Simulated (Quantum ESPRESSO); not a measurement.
**Strain and the band edges of NaMgBr3 (invented, perovskite type)**

What does a small strain do to the gap and valleys of NaMgBr3 (invented, perovskite type)? The cell was relaxed beforehand at this level; its volume lies 2.7 % under that of the starting entry.

Method: DFT PBE, scalar-relativistic, plane waves, GBRV ultrasoft pseudopotentials, in Quantum ESPRESSO 7.5.

## Step 1: Starting point

The structure is cubic, space group Pm-3m (No. 221). Conventional cell: a = 5.311 Å, b = 5.311 Å, c = 5.311 Å, α = 90.00°, β = 90.00°, γ = 90.00°. Nearest to Na lie 12 Br at 3.76 Å. Mg has 6 Br at 2.66 Å nearest. Br has 2 Mg at 2.66 Å and 4 Na at 3.76 Å nearest. Farther neighbours and most contacts between anions are not listed.

## Step 2: Ground state

The self-consistent density of the unstrained cell, on which its band runs build.

File scf.in:

```
&control
   calculation = 'scf'
   prefix = 'x'
   outdir = './tmp'
   pseudo_dir = './pseudo'
   tprnfor = .true.
   tstress = .true.
/
&system
   ibrav = 0
   nat = 5
   ntyp = 3
   ecutwfc = 45.0
   ecutrho = 270.0
   occupations = 'fixed'
   nbnd = 22
/
&electrons
   conv_thr = 1.0d-12
   mixing_beta = 0.7
   electron_maxstep = 100
/
ATOMIC_SPECIES
 Na     22.9898  Na.upf
 Mg     24.3050  Mg.upf
 Br     79.9040  Br.upf
CELL_PARAMETERS angstrom
     5.311130960    0.000000000    0.000000000
     0.000000000    5.311130960    0.000000000
     0.000000000    0.000000000    5.311130960
ATOMIC_POSITIONS crystal
 Na     0.000000000   0.000000000   0.000000000
 Mg     0.500000000   0.500000000   0.500000000
 Br     0.500000000   0.500000000   0.000000000
 Br     0.500000000   0.000000000   0.500000000
 Br     0.000000000   0.500000000   0.500000000
K_POINTS automatic
 4 4 4 0 0 0
```

Started as:

```console
$ OMP_NUM_THREADS=1 mpirun -n 4 pw.x -nk 4 -in scf.in > scf.out
```

The log of the run:

```text
Program PWSCF v.7.5

     This program is part of the open-source Quantum ESPRESSO suite
     for quantum simulation of materials; please cite
         "P. Giannozzi et al., J. Phys.:Condens. Matter 21 395502 (2009);
         "P. Giannozzi et al., J. Phys.:Condens. Matter 29 465901 (2017);
         "P. Giannozzi et al., J. Chem. Phys. 152 154105 (2020);
     in publications or presentations arising from this work. More details at

     Message from routine setup:
[...]
Total force =     0.000000     Total SCF correction =     0.000000

     Computing stress (Cartesian axis) and pressure

          total   stress  (Ry/bohr**3)                   (kbar)     P=        0.01
[...]
0.00000000   0.00000007   0.00000000            0.00        0.01        0.00
   0.00000000   0.00000000   0.00000007            0.00        0.00        0.01

     Writing all to output data dir ./tmp/x.save/ :
     XML data file, charge density, pseudopotentials, collected wavefunctions

   JOB DONE.
[key lines of the parts left out:]
!    total energy              =    -361.71486477 Ry
convergence has been achieved in  11 iterations
```

Run time: 15 s. Hardware: 4 MPI ranks of Arm Neoverse V1, shared host; peak memory 0.18 GiB.

A gap read on the k-mesh alone can miss the band edges.

Numbers from this step:

```
free energy                  : -4921.3814 eV
energy per atom              : -984.2763 eV
volume per atom              : 29.96 Å³
pressure                     : 0.001 GPa
gap on the ground-state mesh : 2.744 eV
```

At this level the gap is 2.74 eV on the k-mesh of the self-consistent run, which can miss the band edges.

## Step 3: Curvature at the band edges

The curvature is taken from levels at small steps around each extremum, in 13 directions and at two step lengths.

File bands.in:

```
&control
  verbosity = 'high'
   calculation = 'bands'
   prefix = 'x'
   outdir = './tmp'
   pseudo_dir = './pseudo'
/
&system
  nbnd = 31
   ibrav = 0
   nat = 5
   ntyp = 3
   ecutwfc = 45.0
   ecutrho = 270.0
   occupations = 'fixed'
/
&electrons
  diago_full_acc = .true.
  diago_thr_init = 1.0d-9
   conv_thr = 1.0d-12
   mixing_beta = 0.7
   electron_maxstep = 100
/
ATOMIC_SPECIES
 Na     22.9898  Na.upf
 Mg     24.3050  Mg.upf
 Br     79.9040  Br.upf
CELL_PARAMETERS angstrom
     5.311130960    0.000000000    0.000000000
     0.000000000    5.311130960    0.000000000
     0.000000000    0.000000000    5.311130960
ATOMIC_POSITIONS crystal
 Na     0.000000000   0.000000000   0.000000000
 Mg     0.500000000   0.500000000   0.500000000
 Br     0.500000000   0.500000000   0.000000000
 Br     0.500000000   0.000000000   0.500000000
 Br     0.000000000   0.500000000   0.500000000
K_POINTS crystal
 159
   0.000000000  0.000000000  0.000000000 1
   0.006762342  0.000000000  0.000000000 1
   0.000000000  0.006762342  0.000000000 1
   0.000000000  0.000000000  0.006762342 1
   0.004781698  0.004781698  0.000000000 1
   0.004781698 -0.004781698  0.000000000 1
   0.004781698  0.000000000  0.004781698 1
   0.004781698  0.000000000 -0.004781698 1
      [... 151 more points cut here ...]
```

Started as:

```console
$ OMP_NUM_THREADS=1 mpirun -n 4 pw.x -nk 4 -in bands.in > bands.out
```

The log of the run:

```text
[banner, memory and clock lines left out]
Program PWSCF v.7.5

     Atomic positions and unit cell read from directory:
     ./tmp/x.save/

     Message from routine setup:
     using ibrav=0 with symmetry is DISCOURAGED, use correct ibrav instead

     G-vector sticks info

     bravais-lattice index     =            0
     lattice parameter (alat)  =      10.0366  a.u.
     unit-cell volume          =    1011.0151 (a.u.)^3
     number of atoms/cell      =            5
     number of atomic types    =            3
     number of electrons       =        40.00
[...]
8.9202   8.9253   8.9260  11.3741  11.3742  11.3742  13.5017

          k = 0.0000 0.0000 0.0068 (  5137 PWs)   bands (ev):

[...]
8.9202   8.9253   8.9260  11.3741  11.3742  11.3742  13.5017

     [... levels at further points cut ...]
          k = 0.0146-0.0146-0.0146 (  5155 PWs)   bands (ev):

[...]
-11.9327 -11.1802 -11.1802  -1.2317  -1.2253  -1.2253   1.0734   1.0734
     1.0779   1.3323   1.3428   1.3428   4.6292   5.0870   8.9219   8.9253
     8.9253   8.9295   8.9295  11.3541  11.3763  11.3763  13.4966

     XML data file, pseudopotentials, collected wavefunctions
```

The job ended after 1.7 min (4 MPI ranks; peak memory 0.12 GiB; 7 min of CPU time).

Numbers from this step:

```yaml
gap: 2.744 eV
least_direct_gap_at_the_extrema: 3.272 eV
```

Principal masses from central differences at 0.008 and 0.03 1/Å; none where several bands meet, where no mass tensor could be fitted or where the gap at the point is too small for a parabola; 0.04 and 0.08 1/Å away from Γ, extrapolated to zero step, since the plane-wave count jumps with k. Band extrema:

| band | point | k1 | k2 | k3 | valleys in the zone | degeneracy | E - E_VBM (eV) | direct gap there (eV) | m1 (m_e) | m2 (m_e) | m3 (m_e) | DOS mass of one valley (m_e) | conductivity mass (m_e) | non-parabolicity (1/eV) |
| --- | --- | --- | --- | --- | --- | --- | --- | --- | --- | --- | --- | --- | --- | --- |
| conduction | Γ | 0 | 0 | 0 | 1 | 1 | 2.744 | 3.272 | 0.264 | 0.264 | 0.264 | 0.264 | 0.264 | - |
| valence | R | -0.5 | -0.5 | -0.5 | 1 | 3 | 0 | 3.886 | - | - | - | - | - | - |
| valence | Γ | 0 | 0 | 0 | 1 | 3 | -0.5283 | 3.272 | - | - | - | - | - | - |

The refined gap is 2.744 eV, within a few meV of the value on the ground-state mesh. The valence top is threefold here, which spin–orbit coupling would split.

## Step 4: Ground state of the strained cell: uniform, +1 %

Uniform scaling of the cell gives the volume potentials and the stiffness against it.

The cell differs from the one that the last finished run ended in (a 5.311 → 5.364 Å, b 5.311 → 5.364 Å, c 5.311 → 5.364 Å).

scf.in: that of step 2 with these lines changed.

```diff
@@ -18,3 +18,3 @@
 &electrons
-   conv_thr = 1.0d-12
+   conv_thr = 1.0d-10
    mixing_beta = 0.7
@@ -27,5 +27,5 @@
 CELL_PARAMETERS angstrom
-     5.311130960    0.000000000    0.000000000
-     0.000000000    5.311130960    0.000000000
-     0.000000000    0.000000000    5.311130960
+     5.364242270    0.000000000    0.000000000
+     0.000000000    5.364242270    0.000000000
+     0.000000000    0.000000000    5.364242270
 ATOMIC_POSITIONS crystal
```

Started as:

```console
$ OMP_NUM_THREADS=1 mpirun -n 4 pw.x -nk 4 -in scf.in > scf.out
```

The log of the run:

```text
[banner, memory and clock lines left out]
Program PWSCF v.7.5

     Message from routine setup:
     using ibrav=0 with symmetry is DISCOURAGED, use correct ibrav instead

     G-vector sticks info

     bravais-lattice index     =            0
     lattice parameter (alat)  =      10.1369  a.u.
     unit-cell volume          =    1041.6498 (a.u.)^3
     number of atoms/cell      =            5
     number of atomic types    =            3
     number of electrons       =        40.00
[...]
atom    5 type  3   force =     0.00000000    0.00000000    0.00000000

     Total force =     0.000000     Total SCF correction =     0.000000

     Computing stress (Cartesian axis) and pressure

          total   stress  (Ry/bohr**3)                   (kbar)     P=       -7.21
[...]
0.00000000  -0.00004904   0.00000000            0.00       -7.21        0.00
   0.00000000   0.00000000  -0.00004904            0.00        0.00       -7.21

     XML data file, charge density, pseudopotentials, collected wavefunctions
[key lines of the parts left out:]
!    total energy              =    -361.71415939 Ry
convergence has been achieved in   9 iterations
```

The job ended after 13 s (4 MPI ranks; peak memory 0.19 GiB; 53 s of CPU time).

The run ends at a pressure of -0.72 GPa.

## Step 5: Strained cell: uniform, +1 %

The levels at the band extrema in this cell.

File bands.in:

```
&control
  verbosity = 'high'
   calculation = 'bands'
   prefix = 'x'
   outdir = './tmp'
   pseudo_dir = './pseudo'
/
&system
  nbnd = 29
   ibrav = 0
   nat = 5
   ntyp = 3
   ecutwfc = 45.0
   ecutrho = 270.0
   occupations = 'fixed'
/
&electrons
  diago_full_acc = .true.
  diago_thr_init = 1.0d-9
   conv_thr = 1.0d-10
   mixing_beta = 0.7
   electron_maxstep = 100
/
ATOMIC_SPECIES
 Na     22.9898  Na.upf
 Mg     24.3050  Mg.upf
 Br     79.9040  Br.upf
CELL_PARAMETERS angstrom
     5.364242270    0.000000000    0.000000000
     0.000000000    5.364242270    0.000000000
     0.000000000    0.000000000    5.364242270
ATOMIC_POSITIONS crystal
 Na     0.000000000   0.000000000   0.000000000
 Mg     0.500000000   0.500000000   0.500000000
 Br     0.500000000   0.500000000   0.000000000
 Br     0.500000000   0.000000000   0.500000000
 Br     0.000000000   0.500000000   0.500000000
K_POINTS crystal
 2
   0.000000000  0.000000000  0.000000000 1
   0.500000000  0.500000000  0.500000000 1
```

Started as:

```console
$ OMP_NUM_THREADS=1 mpirun -n 4 pw.x -nk 4 -in bands.in > bands.out
```

The log of the run:

```text
[banner, memory and clock lines left out]
Program PWSCF v.7.5

     Atomic positions and unit cell read from directory:
     ./tmp/x.save/

     Message from routine setup:
     using ibrav=0 with symmetry is DISCOURAGED, use correct ibrav instead

     Message from routine divide_et_impera:
     suboptimal parallelization: some nodes have no k-points

     G-vector sticks info

     bravais-lattice index     =            0
     lattice parameter (alat)  =      10.1369  a.u.
     unit-cell volume          =    1041.6498 (a.u.)^3
     number of atoms/cell      =            5
[...]
-73.4839 -50.0219 -40.2457 -40.2457 -40.2457 -21.9207 -21.9207 -21.9207
   -12.0733 -11.3764 -11.3764  -1.3568  -1.3568  -1.3568   0.8715   0.8715
     0.8715   1.1161   1.1161   1.1161   4.2542   4.8531   8.7029   8.7029
     8.7168   8.7168   8.7168  11.0059  11.0059

          k = 0.5000 0.5000 0.5000 (  5400 PWs)   bands (ev):

   -73.4839 -50.0219 -40.2458 -40.2458 -40.2458 -21.9209 -21.9209 -21.9209
   -11.5862 -11.5862 -11.5862  -3.0108  -0.6434  -0.6434  -0.6434   0.5440
     0.5440   1.6259   1.6259   1.6259   5.5354   7.4260   7.4260   7.4260
    10.2992  10.2992  10.2992  10.9378  11.3784

     XML data file, pseudopotentials, collected wavefunctions
```

Run time: 3 s. Hardware: 4 MPI ranks; peak memory 0.15 GiB.

From the highest filled level of the list; bands 1 to 20 are filled. Levels at the listed points:

| k1 | k2 | k3 | band 18 (eV) | band 19 (eV) | band 20 (eV) | band 21 (eV) | band 22 (eV) | band 23 (eV) |
| --- | --- | --- | --- | --- | --- | --- | --- | --- |
| 0 | 0 | 0 | -0.5098 | -0.5098 | -0.5098 | 2.628 | 3.227 | 7.077 |
| 0.5 | 0.5 | 0.5 | 0 | 0 | 0 | 3.909 | 5.8 | 5.8 |

## Step 6: Ground state of the strained cell: uniform, -1 %

The opposite sign, so that central differences cancel the even orders.

The cell differs from the one that the last finished run ended in (a 5.364 → 5.258 Å, b 5.364 → 5.258 Å, c 5.364 → 5.258 Å).

scf.in: that of step 4 with these lines changed.

```diff
@@ -27,5 +27,5 @@
 CELL_PARAMETERS angstrom
-     5.364242270    0.000000000    0.000000000
-     0.000000000    5.364242270    0.000000000
-     0.000000000    0.000000000    5.364242270
+     5.258019650    0.000000000    0.000000000
+     0.000000000    5.258019650    0.000000000
+     0.000000000    0.000000000    5.258019650
 ATOMIC_POSITIONS crystal
```

Started as:

```console
$ OMP_NUM_THREADS=1 mpirun -n 4 pw.x -nk 4 -in scf.in > scf.out
```

The log of the run:

```text
[banner, memory and clock lines left out]
Program PWSCF v.7.5

     Message from routine setup:
     using ibrav=0 with symmetry is DISCOURAGED, use correct ibrav instead

     G-vector sticks info

     bravais-lattice index     =            0
     lattice parameter (alat)  =       9.9362  a.u.
     unit-cell volume          =     980.9869 (a.u.)^3
     number of atoms/cell      =            5
     number of atomic types    =            3
     number of electrons       =        40.00
[...]
atom    5 type  3   force =     0.00000000    0.00000000    0.00000000

     Total force =     0.000000     Total SCF correction =     0.000000

     Computing stress (Cartesian axis) and pressure

          total   stress  (Ry/bohr**3)                   (kbar)     P=        8.35
[...]
0.00000000   0.00005676   0.00000000            0.00        8.35        0.00
   0.00000000   0.00000000   0.00005676            0.00        0.00        8.35

     XML data file, charge density, pseudopotentials, collected wavefunctions
[key lines of the parts left out:]
!    total energy              =    -361.71396588 Ry
convergence has been achieved in   9 iterations
```

Wall time 13 s (4 MPI ranks); peak memory 0.18 GiB.

The run ends at a pressure of 0.83 GPa.

## Step 7: Strained cell: uniform, -1 %

bands.in: that of step 5 with these lines changed.

```diff
@@ -28,5 +28,5 @@
 CELL_PARAMETERS angstrom
-     5.364242270    0.000000000    0.000000000
-     0.000000000    5.364242270    0.000000000
-     0.000000000    0.000000000    5.364242270
+     5.258019650    0.000000000    0.000000000
+     0.000000000    5.258019650    0.000000000
+     0.000000000    0.000000000    5.258019650
 ATOMIC_POSITIONS crystal
```

Started as:

```console
$ OMP_NUM_THREADS=1 mpirun -n 4 pw.x -nk 4 -in bands.in > bands.out
```

The log of the run:

```text
[banner, memory and clock lines left out]
Program PWSCF v.7.5

     Atomic positions and unit cell read from directory:
     ./tmp/x.save/

     Message from routine setup:
     using ibrav=0 with symmetry is DISCOURAGED, use correct ibrav instead

     Message from routine divide_et_impera:
     suboptimal parallelization: some nodes have no k-points

     G-vector sticks info

     bravais-lattice index     =            0
     lattice parameter (alat)  =       9.9362  a.u.
     unit-cell volume          =     980.9869 (a.u.)^3
     number of atoms/cell      =            5
[...]
-72.8394 -49.4586 -39.6046 -39.6046 -39.6046 -21.3584 -21.3584 -21.3584
   -11.7893 -10.9737 -10.9737  -1.0947  -1.0947  -1.0947   1.2908   1.2908
     1.2908   1.5824   1.5824   1.5824   4.9911   5.3193   9.1300   9.1300
     9.1300   9.1562   9.1562  11.7572  11.7572

          k = 0.5000 0.5000 0.5000 (  4896 PWs)   bands (ev):

   -72.8394 -49.4586 -39.6046 -39.6046 -39.6046 -21.3586 -21.3586 -21.3586
   -11.2191 -11.2191 -11.2191  -2.8089  -0.3827  -0.3827  -0.3827   0.9883
     0.9883   2.1299   2.1299   2.1299   5.9870   8.0358   8.0358   8.0358
    11.0442  11.0442  11.0442  12.0024  12.0024

     XML data file, pseudopotentials, collected wavefunctions
```

It took 3.2 s on 4 MPI ranks; peak memory 0.15 GiB; 13 s of CPU time.

From the highest filled level of the list; bands 1 to 20 are filled. Levels at the listed points:

| k1 | k2 | k3 | band 18 (eV) | band 19 (eV) | band 20 (eV) | band 21 (eV) | band 22 (eV) | band 23 (eV) |
| --- | --- | --- | --- | --- | --- | --- | --- | --- |
| 0 | 0 | 0 | -0.5475 | -0.5475 | -0.5475 | 2.861 | 3.189 | 7 |
| 0.5 | 0.5 | 0.5 | 0 | 0 | 0 | 3.857 | 5.906 | 5.906 |

## Step 8: Ground state of the strained cell: along z, +1 %

A stretch along z lowers the symmetry: it can split degenerate edges and shift valleys on the z axis against those on x and y.

The cell differs from the one that the last finished run ended in (a 5.258 → 5.311 Å, b 5.258 → 5.311 Å, c 5.258 → 5.364 Å).

scf.in: that of step 6 with these lines changed.

```diff
@@ -27,5 +27,5 @@
 CELL_PARAMETERS angstrom
-     5.258019650    0.000000000    0.000000000
-     0.000000000    5.258019650    0.000000000
-     0.000000000    0.000000000    5.258019650
+     5.311130960    0.000000000    0.000000000
+     0.000000000    5.311130960    0.000000000
+     0.000000000    0.000000000    5.364242270
 ATOMIC_POSITIONS crystal
```

Started as:

```console
$ OMP_NUM_THREADS=1 mpirun -n 4 pw.x -nk 4 -in scf.in > scf.out
```

The log of the run:

```text
[banner, memory and clock lines left out]
Program PWSCF v.7.5

     Message from routine setup:
     using ibrav=0 with symmetry is DISCOURAGED, use correct ibrav instead

     G-vector sticks info

     bravais-lattice index     =            0
     lattice parameter (alat)  =      10.0366  a.u.
     unit-cell volume          =    1021.1252 (a.u.)^3
     number of atoms/cell      =            5
     number of atomic types    =            3
     number of electrons       =        40.00
[...]
atom    5 type  3   force =     0.00000000    0.00000000    0.00000000

     Total force =     0.000000     Total SCF correction =     0.000000

     Computing stress (Cartesian axis) and pressure

          total   stress  (Ry/bohr**3)                   (kbar)     P=       -2.47
[...]
0.00000000  -0.00001022   0.00000000            0.00       -1.50        0.00
   0.00000000   0.00000000  -0.00002995            0.00        0.00       -4.41

     XML data file, charge density, pseudopotentials, collected wavefunctions
[key lines of the parts left out:]
!    total energy              =    -361.71473265 Ry
convergence has been achieved in  10 iterations
```

The job ended after 19 s (4 MPI ranks; peak memory 0.19 GiB; 76 s of CPU time).

The run ends at a pressure of -0.25 GPa.

## Step 9: Strained cell: along z, +1 %

bands.in: that of step 7 with these lines changed.

```diff
@@ -28,5 +28,5 @@
 CELL_PARAMETERS angstrom
-     5.258019650    0.000000000    0.000000000
-     0.000000000    5.258019650    0.000000000
-     0.000000000    0.000000000    5.258019650
+     5.311130960    0.000000000    0.000000000
+     0.000000000    5.311130960    0.000000000
+     0.000000000    0.000000000    5.364242270
 ATOMIC_POSITIONS crystal
```

Started as:

```console
$ OMP_NUM_THREADS=1 mpirun -n 4 pw.x -nk 4 -in bands.in > bands.out
```

The log of the run:

```text
[banner, memory and clock lines left out]
Program PWSCF v.7.5

     Atomic positions and unit cell read from directory:
     ./tmp/x.save/

     Message from routine setup:
     using ibrav=0 with symmetry is DISCOURAGED, use correct ibrav instead

     Message from routine divide_et_impera:
     suboptimal parallelization: some nodes have no k-points

     G-vector sticks info

     bravais-lattice index     =            0
     lattice parameter (alat)  =      10.0366  a.u.
     unit-cell volume          =    1021.1252 (a.u.)^3
     number of atoms/cell      =            5
[...]
-73.2722 -49.8374 -40.0356 -40.0348 -40.0348 -21.7369 -21.7365 -21.7365
   -11.9815 -11.2519 -11.2399  -1.2785  -1.2785  -1.2601   1.0008   1.0104
     1.0104   1.2635   1.2635   1.2746   4.4949   5.0032   8.8405   8.8405
     8.8442   8.8574   8.8744  11.2134  11.2695

          k = 0.5000 0.5000 0.4950 (  5248 PWs)   bands (ev):

   -73.2722 -49.8374 -40.0357 -40.0349 -40.0349 -21.7370 -21.7366 -21.7366
   -11.4792 -11.4792 -11.4434  -2.9464  -0.5786  -0.5490  -0.5490   0.6849
     0.6907   1.7803   1.7803   1.8053   5.6834   7.5617   7.6558   7.6558
    10.5363  10.5363  10.5519  11.3314  11.5596

     XML data file, pseudopotentials, collected wavefunctions
```

Elapsed: 3.2 s, on 4 MPI ranks; peak memory 0.15 GiB.

From the highest filled level of the list; bands 1 to 20 are filled. Levels at the listed points:

| k1 | k2 | k3 | band 18 (eV) | band 19 (eV) | band 20 (eV) | band 21 (eV) | band 22 (eV) | band 23 (eV) |
| --- | --- | --- | --- | --- | --- | --- | --- | --- |
| 0 | 0 | 0 | -0.5418 | -0.5418 | -0.5306 | 2.69 | 3.198 | 7.035 |
| 0.5 | 0.5 | 0.5 | -0.025 | -0.025 | 0 | 3.878 | 5.756 | 5.851 |

[end of part 1 of 2]

[Launcher and loader lines and one remark on files are left out of these logs.]

[Logs are printed without paths, hosts, clocks, repeated set-up lines and the standing remarks that a program may print on its own settings, such as how far it seeks lower states.]

[Hosts, paths, dates, database ids (printed as entryN), source tags and the programs' standing remarks are cut or masked in the printed files.]
